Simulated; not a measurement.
**Simulated STM of Re(0001)-(√3×√3)R30°-Ce, hcp site**

The cell holds 13 atoms: 12 Re and 1 Ce. Cell: a = 4.780 Å, b = 4.780 Å, c = 26.937 Å, α = 90.0°, β = 90.0°, γ = 60.0°. Vacuum lies along c.

```
method                                                                 : plane-wave DFT, LDA, built-in PAW; Tersoff-Hamann images (and 3 further levels or steps)
program                                                                : unnamed code
settings of one run                                                    : cutoff 420 eV, 18×18×1 k-mesh, Fermi-Dirac occupations, smearing width 0.05 eV, surface Re(0001)-(√3×√3)R30°-Ce, hcp site, biases (-0.05, -0.4, -1.2, 0.05, 0.4, 1.2) V, heights (3, 4.5) Å, PAW set soft 2
cost                                                                   : 6 runs, 29 min in all on 4 threads of Arm Neoverse V1, shared host (the runs of this entry)
notes                                                                  : This run has no spin polarisation, although Ce can carry a moment. The program’s warnings: published levels not confirmed and xc potential rough in thin density. Windows of 0.1 eV or less hold few states of the mesh, so their images are sensitive to sampling. The in-plane cell was held at the value typed in, not relaxed. The main runs have no spin polarisation; a magnetic state could lie lower and would change these results. Spin-orbit coupling is left out, which matters for the bands of elements this heavy.
work function                                                          : 2.86 eV
filled states, sample bias -0.05 V, setpoint the mean density at 3 Å   : corrugation 0.044 Å, highest 1.3 Å off the nearest upper atom (Ce)
filled states, sample bias -0.05 V, setpoint the mean density at 4.5 Å : corrugation 0.0093 Å, too flat to name a site
filled states, sample bias -0.4 V, setpoint the mean density at 3 Å    : corrugation 0.27 Å, highest over Ce
filled states, sample bias -0.4 V, setpoint the mean density at 4.5 Å  : corrugation 0.088 Å, highest over Ce
filled states, sample bias -1.2 V, setpoint the mean density at 3 Å    : corrugation 0.35 Å, highest over Ce
filled states, sample bias -1.2 V, setpoint the mean density at 4.5 Å  : corrugation 0.12 Å, highest over Ce
empty states, sample bias +0.05 V, setpoint the mean density at 3 Å    : corrugation 0.18 Å, highest over Ce
empty states, sample bias +0.05 V, setpoint the mean density at 4.5 Å  : corrugation 0.050 Å, highest over Ce
empty states, sample bias +0.4 V, setpoint the mean density at 3 Å     : corrugation 0.31 Å, highest over Ce
empty states, sample bias +0.4 V, setpoint the mean density at 4.5 Å   : corrugation 0.078 Å, highest over Ce
empty states, sample bias +1.2 V, setpoint the mean density at 3 Å     : corrugation 0.15 Å, highest over Ce
empty states, sample bias +1.2 V, setpoint the mean density at 4.5 Å   : corrugation 0.0081 Å, too flat to name a site
```

The bright spots lie over a site between the upper atoms or, by bias and height, over Ce in the filled states and over Ce in the empty states, with corrugations from 0.0081 to 0.35 Å. Between 3 and 5 Å the density falls as exp(−2κz) with κ from 0.78 to 0.89 Å⁻¹, so the current drops by a factor of 4.8 to 6.0 per ångström.

[Logs are printed without paths, hosts, clocks, repeated set-up lines and the standing remarks that a program may print on its own settings, such as how far it seeks lower states.]

[Hosts, paths, dates, database ids (printed as entryN), source tags and the programs' standing remarks are cut or masked in the printed files.]
